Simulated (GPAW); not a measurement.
# Calculated records

```json
{"subject": "Work function of 1T-CaI2 monolayer at several levels", "lattice_ang": [[4.5454, -0.0, 0.0], [-2.2727, 3.9365, 0.0], [0.0, 0.0, 17.5368]], "atoms": [["I", 0.6667, 0.3333, 0.3992], ["Ca", 0.0, 0.0, 0.5], ["I", 0.3333, 0.6667, 0.6008]], "method": "GPAW, PAW setups; slab in vacuum (and 2 further levels or steps)", "program": "GPAW 26.7.0", "settings_of_one_run": "mode pw, cutoff 400 eV, PBE, k mesh (9, 9), fermi-dirac smearing, smearing width 0.05 eV, nbands 160, dipole on, probe 4.8 Å, vac 7 Å", "cost": "9 runs, 13 min in all on 1 thread of Arm Neoverse V1, shared host (the runs of this entry)", "notes": "Work functions of a gapped slab move with the place of the Fermi level in the gap; over the runs without a planted fault the highest filled level on the mesh lies 6.67 (lcao) to 7.02 eV (vdW-DF2) under the upper vacuum level. The layer’s cell and atoms come from the relaxation; spin-orbit coupling and temperature are left out.", "results": {"work_function_both_faces_fermi_level_placed_in_the_gap_by_the_smearing": "4.29 eV", "ionisation_energy_from_the_upper_face_highest_filled_level_on_the_mesh": "6.75 eV", "electron_affinity_from_the_upper_face_lowest_empty_kohn_sham_level_on_the_mesh": "2.81 eV", "dipole_along_the_normal": "3.2e-4 e Å, near the numerical noise"}}
```

[Logs are printed without paths, hosts, clocks, repeated set-up lines and the standing remarks that a program may print on its own settings, such as how far it seeks lower states.]

[Hosts, paths, dates, database ids (printed as entryN), source tags and the programs' standing remarks are cut or masked in the printed files.]
